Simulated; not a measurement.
# How TlSbO2 (model structure) absorbs and reflects light

What colour and refractive index does TlSbO2 (model structure) have at this level of theory? The structure is a model built here, which may or may not match a known phase. It was built so: All Bi replaced by Sb and S replaced by O in the R-3m structure of TlBiS2.

Main program and level: unnamed code; DFT, PBE, plane-wave PAW, default files, scalar-relativistic, independent-particle optical response without local fields.

## Step 1: The starting structure

Symmetry: R-3m, No. 166, trigonal system. The conventional cell has a = 3.465 Å, b = 3.465 Å, c = 18.467 Å, α = 90.00°, β = 90.00°, γ = 120.00°. Tl has 6 O at 2.67 Å nearest. Sb has 6 O at 2.39 Å nearest. O has 3 Sb at 2.39 Å and 3 Tl at 2.67 Å nearest. All Bi replaced by Sb and S replaced by O in the R-3m structure of TlBiS2. Farther neighbours and most contacts between anions are not listed.

## Step 2: Relaxation

Spectra hang on bond lengths, so the cell is first brought to its minimum.

This step: DFT, PBE, plane-wave PAW, default files, scalar-relativistic, relaxation.

Contents of input.yaml:

```yaml
crystal:
  lattice:
    - [1.73261558, 1.00032607, 6.15575772]
    - [-1.73261558, 1.00032607, 6.15575772]
    - [0.0, -2.00065214, 6.15575772]
  atoms:
    - { symbol: Tl, position: [0.5, 0.5, 0.5] }
    - { symbol: Sb, position: [0.0, 0.0, 0.0] }
    - { symbol: O, position: [0.7376, 0.7376, 0.7376] }
    - { symbol: O, position: [0.2624, 0.2624, 0.2624] }
kpoints:
  mp_grid: { grid: [8, 8, 8] }
scf:
  occupations: { method: fermi_dirac, width: 0.05 }
hamiltonian:
  xc: pbe
  pseudopotentials: { kind: paw }
output:
  forces: true
  stress: true
relax:
  f_tol: 0.02
  max_steps: 50
  cell: {}
```

The run is started by

```bash
$ dft run input.yaml --threads 4 --pin off --max-ram 8192MiB --backend cpu --events-out ev --progress --plain --runs-dir out
```

Numbers of over 12 decimals in the logs are rounded to 6 here.

The program printed:

```text
basis.fft_grid_basis auto: the FFT boxes are laid along the combinations [[1, 0, -1], [0, 1, -1], [0, 0, 1]] of the cell's own vectors, 3.465, 3.465 and 6.473 Å long. The dense box has 24×24×45 points. Along the cell's own vectors, as sized, it would have 45×45×45, 3.52 times as many. Of the 12 symmetry operations that the crystal satisfies within crystal.symmetry.tolerance (time reversal apart; of a slab, those that [...]
Engine: dft, x86_64-unknown-linux-gnu
Pseudopotentials: kind: paw
Pseudopotential: Tl, paw, valence charge 13, recommended cutoff 420 eV (normal), Tl.paw
Pseudopotential: Sb, paw, valence charge 15, recommended cutoff 420 eV (normal), Sb.paw
Pseudopotential: O, paw, valence charge 6, recommended cutoff 420 eV (normal), O.paw
Functional definition: PBE
  parameter kappa = 0.804
  parameter beta = 0.066725
  exchange = pbe_x(kappa = kappa, mu = beta*pi^2/3)
  correlation = pbe_c(beta = beta)
Crystal: 4 atoms, lattice volume = 64.014 Å³
Basis set: ecut = 420 eV, 1257 PW (Γ), FFT grids on a1−a3, a2−a3, a3, exchange–correlation on 48×48×90 points (8 copies of the dense FFT grid, shifted against one another)
Bands: 24, of which v1, the nominal top of the filled ones, is band 20 counted from 1 (19 counted from 0)
Symmetry: 12 space group operations
Space group: R-3m (ITA 166), of the structure as read, at distance tolerance 4.0e-5 Å
k-points: 65 of 512
Non-local potential: Tl, projectors of the file, l = 0: 2, l = 1: 2, l = 2: 2, l = 3: 1
Non-local potential: Sb, projectors of the file, l = 0: 2, l = 1: 2, l = 2: 2, l = 3: 2
Non-local potential: O, projectors of the file, l = 0: 2, l = 1: 2, l = 2: 1
PAW form: soft (Blöchl's): semilocal exchange-correlation on the pseudo side does not see the compensation charge
PAW one-centre angular grid: Tl, 590 points (default); XC on 64 Gauss nodes
PAW one-centre angular grid: Sb, 590 points (default); XC on 64 Gauss nodes
PAW one-centre angular grid: O, 110 points (default); XC on 64 Gauss nodes
Initial density: superposition of atomic densities (neutral atoms: chi_scale 0, normalization atom), corrected by the library's trained network
Initial wavefunctions: pseudopotential atomic-orbital guess
Functional: x = pbe(κ = 0.804, μ = 0.219515), c = pbe(β = 0.066725)
SCF iter   1: F=—  HF=-19061.225400 eV  |F-HF|=—  |Δ(HF+E_count)|=         —  Δρ=2.97e-3  dr2=8.25e-3  ethr=1.77e-3  ⟨swp⟩=6.2  Hψ=7672  notcnv=0
preconditioner: auto → Resta (q_TF=auto, 2.523 Å⁻¹)  ε∞=5.7  [insulator: Δε(μ)=0.360 eV  Ē_g=11.687 eV  σ=0.050 eV  W_gap=0.95  n_scr=22 (ndim 8)  ℏωp=25.4 eV  f_vac=0.000  D(μ)=0.03/eV (n_scr^D=0)  ε∞_Penn≈5.7]
SCF iter   2: F=—  HF=-19061.224163 eV  |F-HF|=—  |Δ(HF+E_count)|=   1.24e-3  Δρ=1.55e-3  dr2=2.42e-3  ethr=2.06e-5  ⟨swp⟩=2.1  Hψ=2626  notcnv=0
SCF iter   3: F=—  HF=-19061.223895 eV  |F-HF|=—  |Δ(HF+E_count)|=   2.68e-4  Δρ=4.08e-4  dr2=1.25e-4  ethr=6.04e-6  ⟨swp⟩=2.3  Hψ=2209  notcnv=0
SCF iter   4: F=—  HF=-19061.223858 eV  |F-HF|=—  |Δ(HF+E_count)|=   3.73e-5  Δρ=1.36e-4  dr2=9.44e-6  ethr=3.13e-7  ⟨swp⟩=2.0  Hψ=2858  notcnv=0
SCF iter   5: F=—  HF=-19061.223868 eV  |F-HF|=—  |Δ(HF+E_count)|=   1.03e-5  Δρ=1.94e-5  dr2=2.97e-7  ethr=2.36e-8  ⟨swp⟩=2.0  Hψ=2862  notcnv=0
SCF iter   6: F=-19061.223868 eV  HF=-19061.223868 eV  |F-HF|=2.36e-10  |Δ(HF+E_count)|=   2.98e-8  Δρ=4.69e-6  dr2=1.88e-8  ethr=2.50e-10  ⟨swp⟩=4.4  Hψ=5449  notcnv=0
SCF 1 converged in 6 iterations: F = -19061.223868 eV  dr2 = 1.88e-8
  greatest PAW one-centre occupation: 0.997 electrons in one spin orbital (limit 2), on the Sb atom at site 1 (counted from 0), in its partial waves of l = 2
relax step   1: F+E_penalty+E_count = -19061.22386787 eV  Δ(F+E_penalty+E_count) = +0.000e0 eV  max|allowed force component| = 1.067e0 eV/Å  Δτ_max = 0.0000 Å  P = +8.324 GPa  Ω = 64.014 Å³  (6 SCF iters, dr2 threshold 1.00e-7 eV, accepted)
Crystal: 4 atoms, lattice volume = 72.802 Å³
Basis set: ecut = 420 eV, 1419 PW (Γ), FFT grids on a1−a3, a2−a3, a3, exchange–correlation on 48×48×90 points (8 copies of the dense FFT grid, shifted against one another)
Initial density: handed on by an earlier stage of this run
Initial wavefunctions: those handed on with the density
iter 1 solved again at ethr=3.40e-4 eV; its pass at ethr=3.10e-3 eV (dr2=1.36e-1 eV) is discarded
SCF iter   1: F=—  HF=-19061.565141 eV  |F-HF|=—  |Δ(HF+E_count)|=         —  Δρ=1.55e-2  dr2=1.39e-1  ethr=3.40e-4  ⟨swp⟩=1.0  Hψ=9233  notcnv=0
preconditioner: auto → Resta (q_TF=auto, 2.469 Å⁻¹)  ε∞=5.4  [insulator: Δε(μ)=0.164 eV  Ē_g=11.422 eV  σ=0.050 eV  W_gap=0.64  n_scr=22 (ndim 8)  ℏωp=23.8 eV  f_vac=0.002  D(μ)=0.37/eV (n_scr^D=0)  ε∞_Penn≈5.4]
SCF iter   2: F=—  HF=-19061.538542 eV  |F-HF|=—  |Δ(HF+E_count)|=   2.66e-2  Δρ=6.90e-3  dr2=3.31e-2  ethr=3.40e-4  ⟨swp⟩=2.0  Hψ=1811  notcnv=0
preconditioner: auto → Kerker (q_TF=auto, 2.469 Å⁻¹)  [metal: Δε(μ)=0.118 eV  Ē_g=11.434 eV  σ=0.050 eV  W_gap=0.48  n_scr=22 (ndim 8)  ℏωp=23.8 eV  f_vac=0.001  D(μ)=0.45/eV (n_scr^D=2)]
SCF iter   3: F=—  HF=-19061.532383 eV  |F-HF|=—  |Δ(HF+E_count)|=   6.16e-3  Δρ=1.34e-3  dr2=2.38e-3  ethr=8.26e-5  ⟨swp⟩=2.2  Hψ=2624  notcnv=0
SCF iter   4: F=—  HF=-19061.532150 eV  |F-HF|=—  |Δ(HF+E_count)|=   2.33e-4  Δρ=3.32e-4  dr2=2.67e-4  ethr=5.94e-6  ⟨swp⟩=2.4  Hψ=2666  notcnv=0
SCF iter   5: F=—  HF=-19061.532104 eV  |F-HF|=—  |Δ(HF+E_count)|=   4.58e-5  Δρ=1.12e-4  dr2=2.23e-5  ethr=6.68e-7  ⟨swp⟩=2.0  Hψ=2047  notcnv=0
SCF iter   6: F=—  HF=-19061.532103 eV  |F-HF|=—  |Δ(HF+E_count)|=   8.82e-7  Δρ=3.85e-5  dr2=1.92e-6  ethr=5.58e-8  ⟨swp⟩=2.0  Hψ=2062  notcnv=0
SCF iter   7: F=-19061.532103 eV  HF=-19061.532103 eV  |F-HF|=7.03e-8  |Δ(HF+E_count)|=   3.00e-7  Δρ=1.30e-5  dr2=2.64e-7  ethr=1.00e-9  ⟨swp⟩=4.7  Hψ=5558  notcnv=0
SCF 2 converged in 7 iterations: F = -19061.532103 eV  dr2 = 2.64e-7
relax step   2: F+E_penalty+E_count = -19061.53210277 eV  Δ(F+E_penalty+E_count) = -3.082e-1 eV  max|allowed force component| = 4.405e-2 eV/Å  Δτ_max = 0.1958 Å  P = -2.401 GPa  Ω = 72.802 Å³  energy of the carried Pulay correction = -2.106e-2 eV  (7 SCF iters, dr2 threshold 4.00e-7 eV, accepted)
Crystal: 4 atoms, lattice volume = 71.117 Å³
Basis set: ecut = 420 eV, 1371 PW (Γ), FFT grids on a1−a3, a2−a3, a3, exchange–correlation on 48×48×90 points (8 copies of the dense FFT grid, shifted against one another)
iter 1 solved again at ethr=1.78e-5 eV; its pass at ethr=3.10e-3 eV (dr2=7.13e-3 eV) is discarded
SCF iter   1: F=—  HF=-19061.560639 eV  |F-HF|=—  |Δ(HF+E_count)|=         —  Δρ=1.54e-3  dr2=7.21e-3  ethr=1.78e-5  ⟨swp⟩=1.9  Hψ=9167  notcnv=0
preconditioner: auto → Kerker (q_TF=auto, 2.479 Å⁻¹)  [metal: Δε(μ)=0.114 eV  Ē_g=11.633 eV  σ=0.050 eV  W_gap=0.46  n_scr=22 (ndim 8)  ℏωp=24.1 eV  f_vac=0.000  D(μ)=0.62/eV (n_scr^D=2)]
SCF iter   2: F=—  HF=-19061.560042 eV  |F-HF|=—  |Δ(HF+E_count)|=   5.97e-4  Δρ=1.10e-3  dr2=4.68e-3  ethr=1.78e-5  ⟨swp⟩=1.0  Hψ=1560  notcnv=0
SCF iter   3: F=—  HF=-19061.559044 eV  |F-HF|=—  |Δ(HF+E_count)|=   9.98e-4  Δρ=3.85e-4  dr2=7.57e-4  ethr=1.17e-5  ⟨swp⟩=1.1  Hψ=1566  notcnv=0
SCF iter   4: F=—  HF=-19061.558881 eV  |F-HF|=—  |Δ(HF+E_count)|=   1.63e-4  Δρ=1.07e-4  dr2=1.01e-5  ethr=1.89e-6  ⟨swp⟩=2.0  Hψ=1976  notcnv=0
SCF iter   5: F=—  HF=-19061.558844 eV  |F-HF|=—  |Δ(HF+E_count)|=   3.72e-5  Δρ=3.24e-5  dr2=7.91e-7  ethr=2.52e-8  ⟨swp⟩=2.2  Hψ=2207  notcnv=0
SCF iter   6: F=-19061.558845 eV  HF=-19061.558845 eV  |F-HF|=7.97e-10  |Δ(HF+E_count)|=   4.89e-7  Δρ=7.77e-6  dr2=4.37e-8  ethr=1.00e-9  ⟨swp⟩=4.8  Hψ=5561  notcnv=0
SCF 3 converged in 6 iterations: F = -19061.558845 eV  dr2 = 4.37e-8
relax step   3: F+E_penalty+E_count = -19061.55884453 eV  Δ(F+E_penalty+E_count) = -2.674e-2 eV  max|allowed force component| = 2.736e-2 eV/Å  Δτ_max = 0.0009 Å  P = -0.161 GPa  Ω = 71.117 Å³  energy of the carried Pulay correction = -1.723e-2 eV  (6 SCF iters, dr2 threshold 4.00e-7 eV, accepted)
[...]
relax step   4: F+E_penalty+E_count = -19061.56010690 eV  Δ(F+E_penalty+E_count) = -1.262e-3 eV  max|allowed force component| = 5.044e-3 eV/Å  Δτ_max = 0.0046 Å  P = +0.025 GPa  Ω = 70.940 Å³  energy of the carried Pulay correction = -1.682e-2 eV  (6 SCF iters, dr2 threshold 2.92e-7 eV, accepted)
[...]
relax step   5: F+E_penalty+E_count = -19061.59089280 eV  Δ(F+E_penalty+E_count) = -3.079e-2 eV  max|allowed force component| = 5.934e-3 eV/Å  Δτ_max = 0.0000 Å  P = +0.631 GPa  Ω = 70.940 Å³  stress off target by 9.23e-1 GPa  SCF on the basis re-selected at this cell (its energy is not comparable with the rows above)  (7 SCF iters)
[...]
relax step   6: F+E_penalty+E_count = -19061.59135654 eV  Δ(F+E_penalty+E_count) = -4.637e-4 eV  max|allowed force component| = 1.189e-2 eV/Å  Δτ_max = 0.0021 Å  P = +0.104 GPa  Ω = 71.430 Å³  energy of the carried Pulay correction = -1.200e-3 eV  (6 SCF iters, dr2 threshold 4.00e-7 eV, accepted)
[...]
relax step   7: F+E_penalty+E_count = -19061.59110851 eV  Δ(F+E_penalty+E_count) = +2.480e-4 eV  max|allowed force component| = 2.375e-3 eV/Å  Δτ_max = 0.0035 Å  P = -0.012 GPa  Ω = 71.587 Å³  energy of the carried Pulay correction = -1.598e-3 eV  (6 SCF iters, dr2 threshold 8.75e-8 eV, accepted)
iter 1 solved again at ethr=3.68e-8 eV; its pass at ethr=3.10e-3 eV (dr2=1.47e-5 eV) is discarded
SCF iter   1: F=—  HF=-19061.592757 eV  |F-HF|=—  |Δ(HF+E_count)|=         —  Δρ=8.52e-5  dr2=6.02e-7  ethr=3.68e-8  ⟨swp⟩=3.3  Hψ=12359  notcnv=0
SCF iter   2: F=—  HF=-19061.592771 eV  |F-HF|=—  |Δ(HF+E_count)|=   1.40e-5  Δρ=4.22e-5  dr2=1.17e-7  ethr=1.51e-9  ⟨swp⟩=2.0  Hψ=2115  notcnv=0
SCF iter   3: F=—  HF=-19061.592776 eV  |F-HF|=—  |Δ(HF+E_count)|=   5.17e-6  Δρ=6.09e-6  dr2=7.57e-9  ethr=2.92e-10  ⟨swp⟩=2.0  Hψ=2537  notcnv=0
SCF iter   4: F=—  HF=-19061.592776 eV  |F-HF|=—  |Δ(HF+E_count)|=   6.87e-8  Δρ=3.55e-7  dr2=2.15e-10  ethr=1.89e-11  ⟨swp⟩=2.0  Hψ=2534  notcnv=0
SCF iter   5: F=—  HF=-19061.592776 eV  |F-HF|=—  |Δ(HF+E_count)|=  9.09e-11  Δρ=1.34e-7  dr2=6.31e-11  ethr=1.00e-12  ⟨swp⟩=1.0  Hψ=1562  notcnv=0
SCF iter   6: F=-19061.592776 eV  HF=-19061.592776 eV  |F-HF|=3.64e-12  |Δ(HF+E_count)|=  1.09e-11  Δρ=3.00e-8  dr2=2.11e-12  ethr=1.00e-12  ⟨swp⟩=4.6  Hψ=5161  notcnv=0
SCF 8 converged in 6 iterations: F = -19061.592776 eV  dr2 = 2.11e-12
relax step   8: F+E_penalty+E_count = -19061.59277632 eV  Δ(F+E_penalty+E_count) = -1.668e-3 eV  max|allowed force component| = 2.527e-3 eV/Å  Δτ_max = 0.0000 Å  P = -0.002 GPa  Ω = 71.587 Å³  stress off target by 4.54e-2 GPa  SCF on the basis re-selected at this cell (its energy is not comparable with the rows above)  (6 SCF iters)
basis re-selected at this cell: Δ(F+E_penalty+E_count) = -1.668e-3 eV, ΔP = +0.010 GPa vs the last step (what re-selecting the basis moved, of the pressure what is left beyond the Pulay correction that the steps carried, after the strain that the cell walked since its last selection, with what the two solves' SCF thresholds leave and, on support functions, any second-order correction that the steps lacked; it is no m [...]
SCF converged after 6 iterations
Free energy (F): -19061.592776 eV
Harris-Foulkes:  -19061.592776 eV  (|F-HF|=3.64e-12)
Internal energy: -19061.586985 eV  (E = F + TS)
E sigma→0 (E₀):  -19061.589881 eV
Entropy (-TS):   -0.005792 eV (-1.448 meV/atom)
Fermi energy:    9.748071 eV
--- Per-component energies (eV) ---
  E_band       = -153.857684
  E_kinetic    = 884.742819
  E_local      = -3095.056126  (includes V_loc(G=0)·N_el)
  E_nonlocal   = 774.270983
  E_hartree    = 1268.946131
  E_xc         = -517.146959
  E_vxc        = -426.652005  (∫ρ·V_xc dr)
  E_paw        = -15049.709897  (= ΣΔE_a)
  E_vpaw       = -829.060366  (= ΣTr[D̂ρ^β])
  E_aug_tail   = 0.004741  (compensation charges beyond the density's cutoff)
  E_ewald      = -3327.638676
  E_smearing   = -0.005792  (= −TS)
  E_closure    = 0.000000  (closes the sum)
  Σ components = -19061.592776   (vs F -19061.592776, Δ=0.00e0)
--- Forces (eV/Å), atoms counted from 1 ---
  atom   1  Tl     0.00000000     0.00000000     0.00000000
  atom   2  Sb    -0.00000000     0.00000000     0.00000000
  atom   3  O      0.00000000    -0.00000000    -0.00252651
  atom   4  O     -0.00000000     0.00000000     0.00252651
  max |Σ_I F_I| component: 4.63e-18 eV/Å
--- Stress (GPa, compression-positive) ---
       -0.025715      -0.000000       0.000000
       -0.000000      -0.025715       0.000000
        0.000000       0.000000       0.045377
  P = ⅓ Tr σ = -0.0020 GPa (-0.020 kbar)
--- Relaxed structure (6 steps of the walk, 6 accepted, 2 SCFs on fresh bases) ---
  F+E_penalty+E_count = -19061.59277632 eV   max|allowed force component| = 2.527e-3 eV/Å   (the final SCF, on the basis selected at the relaxed cell)
  cell:  # Å, volume = 71.5867 Å³
    - [1.773222, 1.023770, 6.572272]
    - [-1.773222, 1.023770, 6.572272]
    - [0, -2.047541, 6.572272]
  atoms:
    - { symbol: Tl, position: [0.500000, 0.500000, 0.500000] }
    - { symbol: Sb, position: [0, 0, 0] }
    - { symbol: O, position: [0.726992, 0.726992, 0.726992] }
    - { symbol: O, position: [0.273008, 0.273008, 0.273008] }
```

Run time: 12 s. Hardware: 4 threads of Intel Xeon Platinum 8488C (Sapphire Rapids), shared host; peak memory 0.53 GiB; 43 s of CPU time.

The steps of the relaxation:

```csv
step,energy less that of the first step (eV),largest force component (eV/Å),pressure (GPa),volume (Å³)
1,0.0000,1.0669,8.32,64.01
2,-0.3082,0.0440,-2.40,72.80
3,-0.3350,0.0274,-0.16,71.12
4,-0.3362,0.0050,0.02,70.94
5*,-0.3670,0.0059,0.63,70.94
6,-0.3675,0.0119,0.10,71.43
7,-0.3672,0.0024,-0.01,71.59
8*,-0.3689,0.0025,0.00,71.59
```

Relaxation steps marked * repeat the geometry before them on a plane-wave basis chosen anew for their cell, so energy and pressure can jump there.

The run keeps the 12 symmetry operations that it works with, so distortions that break them were not tested.

```csv
"conventional cell, symmetrised",before,after,change
a (Å),3.465,3.546,+2.3 %
b (Å),3.465,3.546,+2.3 %
c (Å),18.467,19.717,+6.8 %
volume (Å³/atom),16.00,17.90,+11.8 %
```

The atoms that moved most (Å, as changes of fractional coordinates times the final cell):

```csv
atom,dx,dy,dz,length
O3,0.000,0.000,-0.209,0.209
O4,0.000,0.000,0.209,0.209
```

The relaxation ends with a largest force component of 0.0025 eV/Å and a pressure of 0.00 GPa.

(Continued in part 2 of 2.)

[Logs are printed without paths, hosts, clocks, repeated set-up lines and the standing remarks that a program may print on its own settings, such as how far it seeks lower states.]

[Hosts, paths, dates, database ids (printed as entryN), source tags and the programs' standing remarks are cut or masked in the printed files.]
